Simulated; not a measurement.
Records of electronic-structure calculations.

**AlP (model cell, started as CsCl type): the cell at rest**

Symmetry: Pm-3m, No. 221, cubic system. The conventional cell has a = 3.121 Å, b = 3.121 Å, c = 3.121 Å, α = 90.00°, β = 90.00°, γ = 90.00°. Nearest to Al lie 8 P at 2.70 Å. P has 8 Al at 2.70 Å nearest. Farther neighbours are not listed.

```xyz
2
Lattice="3.1210 0.0000 0.0000 0.0000 3.1210 0.0000 0.0000 0.0000 3.1210" Properties=species:S:1:pos:R:3 pbc="T T T"
Al    0.0000    0.0000    0.0000
P     1.5605    1.5605    1.5605
```

* method: DFT PBE, scalar-relativistic, plane waves, PAW
* program: unnamed code
* settings of one run: cutoff 420 eV, 12×12×12 k-mesh, Methfessel-Paxton occupations, smearing width 0.15 eV
* cost: 4 runs, 3.8 s in all on 4 threads of Arm Neoverse V2, shared host (the runs of this entry)
* notes: The structure was built from a prototype and need not be the compound’s stable phase. The starting cell was built on a prototype and not taken from a measurement, so the phase need not exist.
* space group after relaxation (within 0.01 Å): Pm-3m
* lattice constant a: 3.121 Å
* lattice constant b: 3.121 Å
* lattice constant c: 3.121 Å
* volume per atom: 15.2 Å³

The forces vanish by symmetry and the pressure is -0.002 GPa, within the tolerances set. The cell now holds 15.20 Å³/atom. The relaxation keeps the symmetry of its start, so it says nothing on stability against lower symmetry.

[Logs are printed without paths, hosts, clocks, repeated set-up lines and the standing remarks that a program may print on its own settings, such as how far it seeks lower states.]

[Hosts, paths, dates, database ids (printed as entryN), source tags and the programs' standing remarks are cut or masked in the printed files.]
